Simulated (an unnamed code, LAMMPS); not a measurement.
# Site preference of Ge in place of Si in amorphous SiO1.7 (154 atoms), part 2 of 3

At which site of amorphous SiO1.7 (154 atoms) does Ge in place of Si cost least, and what about the site decides it?

unnamed code; Kohn-Sham DFT, PBE, PAW (set soft_2), plane waves.

The cell: 57 Si and 97 O. The quench rate of 100 K/ps is many orders above laboratory rates. The network of bonds at the start is that of the classical potential that made the cell. The Brillouin zone is sampled at Γ only, in a cell whose shortest periodic width is 13 Å.

So far. Step 2 (Single point at the start): The r.m.s. force at the start is 1.4 eV/Å.

## 3. Relaxation

The atoms are relaxed in the fixed cell, aiming at the force tolerance of the input.

Contents of input.yaml:

```yaml
crystal:
  lattice:
    - [13.3125, 0.0, 0.0]
    - [0.0, 13.3125, 0.0]
    - [0.0, 0.0, 13.3125]
  atoms:
    [... the 154 atom lines of step 2 ...]
kpoints:
  mp_grid: { grid: [1, 1, 1] }
hamiltonian:
  xc: pbe
scf:
  occupations: { method: fermi_dirac, width: 0.025 }
output:
  forces: true
relax:
  f_tol: 0.05
  max_steps: 120
```

The run is started by

```console
$ dft run input.yaml --threads 4 --pin off --max-ram 8192MiB --backend cpu --events-out ev --progress --plain --runs-dir out
```

Numbers of over 12 decimals in the logs are rounded to 6 here.

Log:

```text
[...]
Crystal: 154 atoms, lattice volume = 2359.277 Å³
Basis set: ecut = 420 eV, 46297 PW (Γ), exchange–correlation on 180×180×180 points (8 copies of the dense FFT grid, shifted against one another)
Bands: 559, of which v1, the nominal top of the filled ones, is band 405 counted from 1 (404 counted from 0)
Symmetry: 1 space group operations
[...]
k-points: 1
[...]
SCF iter   1: F=—  HF=-91343.386945 eV  |F-HF|=—  |Δ(HF+E_count)|=         —  Δρ=1.22e-2  dr2=1.59e1  ethr=1.77e-3  ⟨swp⟩=6.0  Hψ=2711  notcnv=0  defer=77
[...]
SCF iter  18: F=-91342.101251 eV  HF=-91342.101270 eV  |F-HF|=1.85e-5  |Δ(HF+E_count)|=   6.02e-6  Δρ=2.51e-5  dr2=2.71e-5  ethr=7.72e-9  ⟨swp⟩=2.0  Hψ=1787  notcnv=0
SCF 1 converged in 18 iterations: F = -91342.101251 eV  dr2 = 2.71e-5
[...]
relax step   1: F+E_penalty+E_count = -91342.10125135 eV  Δ(F+E_penalty+E_count) = +0.000e0 eV  max|allowed force component| = 6.520e0 eV/Å  Δτ_max = 0.0000 Å  (18 SCF iters, dr2 threshold 6.25e-5 eV, accepted)
[...]
relax step   2: F+E_penalty+E_count = -91353.78258499 eV  Δ(F+E_penalty+E_count) = -1.168e1 eV  max|allowed force component| = 4.570e0 eV/Å  Δτ_max = 0.1949 Å  (16 SCF iters, dr2 threshold 1.00e-4 eV, accepted)
[...]
relax step   3: F+E_penalty+E_count = -91365.28623032 eV  Δ(F+E_penalty+E_count) = -1.150e1 eV  max|allowed force component| = 4.228e0 eV/Å  Δτ_max = 0.1955 Å  (13 SCF iters, dr2 threshold 1.00e-4 eV, accepted)
relax step   4: F+E_penalty+E_count = -91373.74557966 eV  Δ(F+E_penalty+E_count) = -8.459e0 eV  max|allowed force component| = 3.139e0 eV/Å  Δτ_max = 0.1925 Å  (11 SCF iters, dr2 threshold 1.00e-4 eV, accepted)
relax step   5: F+E_penalty+E_count = -91380.42846958 eV  Δ(F+E_penalty+E_count) = -6.683e0 eV  max|allowed force component| = 2.011e0 eV/Å  Δτ_max = 0.1978 Å  (12 SCF iters, dr2 threshold 1.00e-4 eV, accepted)
relax step   6: F+E_penalty+E_count = -91384.04646518 eV  Δ(F+E_penalty+E_count) = -3.618e0 eV  max|allowed force component| = 1.657e0 eV/Å  Δτ_max = 0.1913 Å  (12 SCF iters, dr2 threshold 1.00e-4 eV, accepted)
relax step   7: F+E_penalty+E_count = -91386.88912333 eV  Δ(F+E_penalty+E_count) = -2.843e0 eV  max|allowed force component| = 1.312e0 eV/Å  Δτ_max = 0.1950 Å  (9 SCF iters, dr2 threshold 1.00e-4 eV, accepted)
relax step   8: F+E_penalty+E_count = -91389.07829700 eV  Δ(F+E_penalty+E_count) = -2.189e0 eV  max|allowed force component| = 1.213e0 eV/Å  Δτ_max = 0.2000 Å  (9 SCF iters, dr2 threshold 1.00e-4 eV, accepted)
relax step   9: F+E_penalty+E_count = -91390.84545221 eV  Δ(F+E_penalty+E_count) = -1.767e0 eV  max|allowed force component| = 1.083e0 eV/Å  Δτ_max = 0.1949 Å  (11 SCF iters, dr2 threshold 1.00e-4 eV, accepted)
relax step  10: F+E_penalty+E_count = -91391.88780423 eV  Δ(F+E_penalty+E_count) = -1.042e0 eV  max|allowed force component| = 8.273e-1 eV/Å  Δτ_max = 0.1962 Å  (13 SCF iters, dr2 threshold 1.00e-4 eV, accepted)
relax step  11: F+E_penalty+E_count = -91392.56289841 eV  Δ(F+E_penalty+E_count) = -6.751e-1 eV  max|allowed force component| = 8.653e-1 eV/Å  Δτ_max = 0.1983 Å  (13 SCF iters, dr2 threshold 1.00e-4 eV, accepted)
relax step  12: F+E_penalty+E_count = -91393.12304585 eV  Δ(F+E_penalty+E_count) = -5.601e-1 eV  max|allowed force component| = 6.866e-1 eV/Å  Δτ_max = 0.2000 Å  (14 SCF iters, dr2 threshold 1.00e-4 eV, accepted)
relax step  13: F+E_penalty+E_count = -91393.67310009 eV  Δ(F+E_penalty+E_count) = -5.501e-1 eV  max|allowed force component| = 5.872e-1 eV/Å  Δτ_max = 0.1949 Å  (14 SCF iters, dr2 threshold 1.00e-4 eV, accepted)
relax step  14: F+E_penalty+E_count = -91394.15702171 eV  Δ(F+E_penalty+E_count) = -4.839e-1 eV  max|allowed force component| = 6.064e-1 eV/Å  Δτ_max = 0.1949 Å  (18 SCF iters, dr2 threshold 1.00e-4 eV, accepted)
relax step  15: F+E_penalty+E_count = -91394.55569413 eV  Δ(F+E_penalty+E_count) = -3.987e-1 eV  max|allowed force component| = 9.787e-1 eV/Å  Δτ_max = 0.1938 Å  (12 SCF iters, dr2 threshold 1.00e-4 eV, accepted)
relax step  16: F+E_penalty+E_count = -91394.76641883 eV  Δ(F+E_penalty+E_count) = -2.107e-1 eV  max|allowed force component| = 1.166e0 eV/Å  Δτ_max = 0.1903 Å  (13 SCF iters, dr2 threshold 1.00e-4 eV, accepted)
relax step  17: F+E_penalty+E_count = -91394.99193603 eV  Δ(F+E_penalty+E_count) = -2.255e-1 eV  max|allowed force component| = 3.797e-1 eV/Å  Δτ_max = 0.1239 Å  (11 SCF iters, dr2 threshold 1.00e-4 eV, accepted)
relax step  18: F+E_penalty+E_count = -91395.16833314 eV  Δ(F+E_penalty+E_count) = -1.764e-1 eV  max|allowed force component| = 3.817e-1 eV/Å  Δτ_max = 0.1786 Å  (10 SCF iters, dr2 threshold 1.53e-5 eV, accepted)
relax step  19: F+E_penalty+E_count = -91395.28318044 eV  Δ(F+E_penalty+E_count) = -1.148e-1 eV  max|allowed force component| = 5.184e-1 eV/Å  Δτ_max = 0.1429 Å  (7 SCF iters, dr2 threshold 1.55e-5 eV, accepted)
relax step  20: F+E_penalty+E_count = -91395.37022595 eV  Δ(F+E_penalty+E_count) = -8.705e-2 eV  max|allowed force component| = 2.146e-1 eV/Å  Δτ_max = 0.1076 Å  (6 SCF iters, dr2 threshold 1.00e-4 eV, accepted)
relax step  21: F+E_penalty+E_count = -91395.42326247 eV  Δ(F+E_penalty+E_count) = -5.304e-2 eV  max|allowed force component| = 3.716e-1 eV/Å  Δτ_max = 0.1059 Å  (7 SCF iters, dr2 threshold 7.90e-6 eV, accepted)
relax step  22: F+E_penalty+E_count = -91395.46424982 eV  Δ(F+E_penalty+E_count) = -4.099e-2 eV  max|allowed force component| = 1.515e-1 eV/Å  Δτ_max = 0.1041 Å  (6 SCF iters, dr2 threshold 2.37e-5 eV, accepted)
relax step  23: F+E_penalty+E_count = -91395.51837440 eV  Δ(F+E_penalty+E_count) = -5.412e-2 eV  max|allowed force component| = 2.542e-1 eV/Å  Δτ_max = 0.1584 Å  (8 SCF iters, dr2 threshold 3.81e-6 eV, accepted)
relax step  24: F+E_penalty+E_count = -91395.65874741 eV  Δ(F+E_penalty+E_count) = -1.404e-1 eV  max|allowed force component| = 6.143e-1 eV/Å  Δτ_max = 0.1914 Å  (8 SCF iters, dr2 threshold 1.07e-5 eV, accepted)
[...]
relax step  40: F+E_penalty+E_count = -91397.86752669 eV  Δ(F+E_penalty+E_count) = -1.014e-2 eV  max|allowed force component| = 6.345e-2 eV/Å  Δτ_max = 0.0322 Å  (9 SCF iters, accepted)
relax step  41: F+E_penalty+E_count = -91397.87427470 eV  Δ(F+E_penalty+E_count) = -6.748e-3 eV  max|allowed force component| = 6.112e-2 eV/Å  Δτ_max = 0.0291 Å  (9 SCF iters, accepted)
relax step  42: F+E_penalty+E_count = -91397.88330788 eV  Δ(F+E_penalty+E_count) = -9.033e-3 eV  max|allowed force component| = 8.934e-2 eV/Å  Δτ_max = 0.0482 Å  (9 SCF iters, accepted)
[...]
relax step  46: F+E_penalty+E_count = -91398.01878623 eV  Δ(F+E_penalty+E_count) = +2.962e-1 eV  max|allowed force component| = 3.541e0 eV/Å  Δτ_max = 0.1937 Å  (7 SCF iters, dr2 threshold 1.00e-4 eV, rejected (line search))
relax step  47: F+E_penalty+E_count = -91398.46908273 eV  Δ(F+E_penalty+E_count) = -1.541e-1 eV  max|allowed force component| = 7.684e-1 eV/Å  Δτ_max = 0.0938 Å  (10 SCF iters, accepted)
[...]
relax step  62: F+E_penalty+E_count = -91400.21815912 eV  Δ(F+E_penalty+E_count) = -1.082e-2 eV  max|allowed force component| = 1.514e-1 eV/Å  Δτ_max = 0.0481 Å  (6 SCF iters, dr2 threshold 6.21e-6 eV, accepted)
relax step  63: F+E_penalty+E_count = -91400.22790140 eV  Δ(F+E_penalty+E_count) = -9.742e-3 eV  max|allowed force component| = 1.653e-1 eV/Å  Δτ_max = 0.0499 Å  (6 SCF iters, dr2 threshold 7.84e-6 eV, accepted)
relax step  64: F+E_penalty+E_count = -91400.23617995 eV  Δ(F+E_penalty+E_count) = -8.279e-3 eV  max|allowed force component| = 1.214e-1 eV/Å  Δτ_max = 0.0491 Å  (5 SCF iters, dr2 threshold 2.73e-5 eV, accepted)
relax step  65: F+E_penalty+E_count = -91400.24672683 eV  Δ(F+E_penalty+E_count) = -1.055e-2 eV  max|allowed force component| = 1.349e-1 eV/Å  Δτ_max = 0.0761 Å  (6 SCF iters, dr2 threshold 7.94e-6 eV, accepted)
relax step  66: F+E_penalty+E_count = -91400.25811525 eV  Δ(F+E_penalty+E_count) = -1.139e-2 eV  max|allowed force component| = 1.410e-1 eV/Å  Δτ_max = 0.0645 Å  (6 SCF iters, dr2 threshold 9.81e-6 eV, accepted)
relax step  67: F+E_penalty+E_count = -91400.27224323 eV  Δ(F+E_penalty+E_count) = -1.413e-2 eV  max|allowed force component| = 1.196e-1 eV/Å  Δτ_max = 0.0935 Å  (6 SCF iters, dr2 threshold 1.99e-5 eV, accepted)
relax step  68: F+E_penalty+E_count = -91400.27891439 eV  Δ(F+E_penalty+E_count) = -6.671e-3 eV  max|allowed force component| = 9.108e-2 eV/Å  Δτ_max = 0.0307 Å  (6 SCF iters, dr2 threshold 1.03e-5 eV, accepted)
relax step  69: F+E_penalty+E_count = -91400.28602119 eV  Δ(F+E_penalty+E_count) = -7.107e-3 eV  max|allowed force component| = 6.068e-2 eV/Å  Δτ_max = 0.0922 Å  (7 SCF iters, dr2 threshold 4.81e-6 eV, accepted)
relax step  70: F+E_penalty+E_count = -91399.84256442 eV  Δ(F+E_penalty+E_count) = +4.435e-1 eV  max|allowed force component| = 9.280e-1 eV/Å  Δτ_max = 0.2000 Å  (11 SCF iters, rejected (line search))
[...]
relax step  71: F+E_penalty+E_count = -91400.29223801 eV  Δ(F+E_penalty+E_count) = -6.217e-3 eV  max|allowed force component| = 4.030e-2 eV/Å  Δτ_max = 0.0436 Å  (11 SCF iters, accepted)
SCF converged after 11 iterations
Free energy (F): -91400.292238 eV
[...]
Internal energy: -91400.292238 eV  (E = F + TS)
E sigma→0 (E₀):  -91400.292238 eV
Fermi energy:    4.823110 eV
[...]
--- Forces (eV/Å), atoms counted from 1 ---
  atom   1  Si     0.00948356    -0.01407581     0.00798190
  atom   2  Si    -0.01909787     0.01096566     0.00089710
  atom   3  Si     0.01313398     0.00242291    -0.00493390
  atom   4  Si     0.01831161     0.00914703    -0.00895614
  atom   5  Si     0.00334395     0.00670554    -0.02783349
  atom   6  Si     0.00672016     0.00303594    -0.01333797
  atom   7  Si    -0.00025940     0.02009005     0.01039282
  atom   8  Si     0.01452670     0.03200473     0.00706435
  atom   9  Si    -0.02077185     0.00957780     0.01000861
  atom  10  Si    -0.00226174     0.00287710    -0.00107724
  atom  11  Si    -0.00680880     0.01119527     0.00478078
  atom  12  Si     0.00724897    -0.02080570    -0.01148875
  atom  13  Si    -0.00577986    -0.00137313    -0.00263415
  atom  14  Si     0.00953598     0.00595829    -0.00579970
[...]
atom 153  O     -0.00083707    -0.00822954     0.00471373
  atom 154  O     -0.00256222    -0.00206064     0.00272287
  max |Σ_I F_I| component: 3.16e-5 eV/Å
--- Relaxed structure (71 steps of the walk, 69 accepted, 0 SCFs on fresh bases) ---
  F+E_penalty+E_count = -91400.29223801 eV   max|allowed force component| = 4.030e-2 eV/Å
  atoms:
    - { symbol: Si, position: [0.037754, 0.140715, 0.954944] }
    - { symbol: Si, position: [0.574949, 0.281702, 0.279888] }
    - { symbol: Si, position: [0.135248, 0.969468, 0.075252] }
    - { symbol: Si, position: [0.963605, 0.360266, 0.612305] }
[...]
- { symbol: O, position: [0.732510, 0.653659, 0.745204] }
```

Run time: 37 min. Hardware: 4 threads of Arm Neoverse V2, shared host; peak memory 3.3 GiB.

The relaxation converged after 71 steps, 58.2 eV below its start, with a largest force component of 0.040 eV/Å.

## 4. Single point at the relaxed geometry

The electronic structure is read at the final geometry, in a run of its own.

Contents of input.yaml:

```yaml
crystal:
  lattice:
    - [13.3125, 0.0, 0.0]
    - [0.0, 13.3125, 0.0]
    - [0.0, 0.0, 13.3125]
  atoms:
    - { symbol: Si, position: [0.03775, 0.14072, 0.95494] }
    - { symbol: Si, position: [0.57495, 0.2817, 0.27989] }
    - { symbol: Si, position: [0.13525, 0.96947, 0.07525] }
    - { symbol: Si, position: [0.9636, 0.36027, 0.6123] }
    - { symbol: Si, position: [0.77596, 0.22949, 0.58958] }
    - { symbol: Si, position: [0.81919, 0.68375, 0.38494] }
    [... 142 atom lines left out ...]
    - { symbol: O, position: [0.41242, 0.87211, 0.23271] }
    - { symbol: O, position: [0.69482, 0.50553, 0.14841] }
    - { symbol: O, position: [0.80245, 0.6285, 0.27437] }
    - { symbol: O, position: [0.2538, 0.69346, 0.3486] }
    - { symbol: O, position: [0.43293, 0.50266, 0.70902] }
    - { symbol: O, position: [0.73251, 0.65366, 0.7452] }
kpoints:
  mp_grid: { grid: [1, 1, 1] }
hamiltonian:
  xc: pbe
scf:
  occupations: { method: fermi_dirac, width: 0.025 }
output:
  forces: true
  stress: true
  populations: true
  dos:
    method: { smearing: { sigma: 0.08 } }
    de: 0.1
    projected: { site_lists: { O: [O], Si: [Si] } }
  eigenvalues: true
  write_density: true
  write_potential: true
  volumetric_format: npy
```

Log:

```text
[...]
Crystal: 154 atoms, lattice volume = 2359.277 Å³
Basis set: ecut = 420 eV, 46297 PW (Γ), exchange–correlation on 180×180×180 points (8 copies of the dense FFT grid, shifted against one another)
Bands: 559, of which v1, the nominal top of the filled ones, is band 405 counted from 1 (404 counted from 0)
Symmetry: 1 space group operations
[...]
k-points: 1
[...]
SCF iter   1: F=—  HF=-91400.542291 eV  |F-HF|=—  |Δ(HF+E_count)|=         —  Δρ=4.33e-3  dr2=9.70e-1  ethr=1.77e-3  ⟨swp⟩=6.0  Hψ=2675  notcnv=0  defer=83
[...]
SCF iter  11: F=-91400.292237 eV  HF=-91400.292237 eV  |F-HF|=1.48e-9  |Δ(HF+E_count)|=   8.66e-8  Δρ=1.19e-6  dr2=3.64e-8  ethr=1.23e-11  ⟨swp⟩=19.0  Hψ=5097  notcnv=0
SCF 1 converged in 11 iterations: F = -91400.292237 eV  dr2 = 3.64e-8
[...]
WARN: The input density's exchange-correlation potential varies sharply where the density is thin. Do not read a vacuum level from v_tot or v_xc, or from such a field of the output density. On a cell that repeats whose density bears no net charge and no dipole along the vacuum's axis use v_es (v_loc + v_h of the components); [...]
SCF converged after 11 iterations
Free energy (F): -91400.292237 eV
[...]
Internal energy: -91400.292237 eV  (E = F + TS)
E sigma→0 (E₀):  -91400.292237 eV
Fermi energy:    4.822953 eV
[...]
--- Forces (eV/Å), atoms counted from 1 ---
  atom   1  Si     0.01152264    -0.01596176     0.01062702
  atom   2  Si    -0.01912667     0.01280807    -0.00180706
  atom   3  Si     0.01217727     0.00288856    -0.00465625
  atom   4  Si     0.02086205     0.00774419    -0.00735081
  atom   5  Si     0.00313728     0.00912554    -0.02333115
  atom   6  Si     0.00844730     0.00370182    -0.01765321
  atom   7  Si    -0.00023177     0.02065294     0.01120540
  atom   8  Si     0.01434672     0.03330625     0.00555059
  atom   9  Si    -0.01929376     0.00884139     0.00965700
  atom  10  Si    -0.00136858     0.00302618    -0.00050309
  atom  11  Si    -0.00648549     0.01392619     0.00203011
  atom  12  Si     0.00376065    -0.02176488    -0.01245986
  atom  13  Si    -0.00251024    -0.00425166    -0.00106521
  atom  14  Si     0.01045349     0.00491897    -0.00906624
[...]
atom 153  O      0.00014672    -0.00845159     0.00500476
  atom 154  O     -0.00161452    -0.00283802     0.00422836
  max |Σ_I F_I| component: 1.16e-4 eV/Å
--- Stress (GPa, compression-positive) ---
       -4.043103      -0.099693      -1.404345
       -0.099693      -1.041659       0.138663
       -1.404345       0.138663      -0.234431
  P = ⅓ Tr σ = -1.7731 GPa (-17.731 kbar)
--- Band table (eV) ---
[...]
--- Löwdin populations: 154 sites ---
  site symbol       q [e]
     0     Si      2.6062
     1     Si      2.2739
     2     Si      2.2335
[...]
153      O      6.7563
  spilling = 0.013872 (of n_electrons = 810.000000)
```

The job ended after 81 s (4 threads; peak memory 3.3 GiB).

The program notes that the exchange-correlation potential is rough where the density is thin.

Numbers from this run:

- free energy: -91400.2922 eV
- free energy per atom: -593.5084 eV/atom
- SCF cycles: 11
- pressure: -1.773 GPa
- r.m.s. force component: 0.0094 eV/Å
- longest force: 0.0492 eV/Å
- Fermi energy: 4.823 eV
- gap (highest filled to lowest empty level): 1.129 eV
- spilling of the projection: 0.01387

(Part 2 of 3 ends here.)

[Logs are printed without paths, hosts, clocks, repeated set-up lines and the standing remarks that a program may print on its own settings, such as how far it seeks lower states.]

[Hosts, paths, dates, database ids (printed as entryN), source tags and the programs' standing remarks are cut or masked in the printed files.]
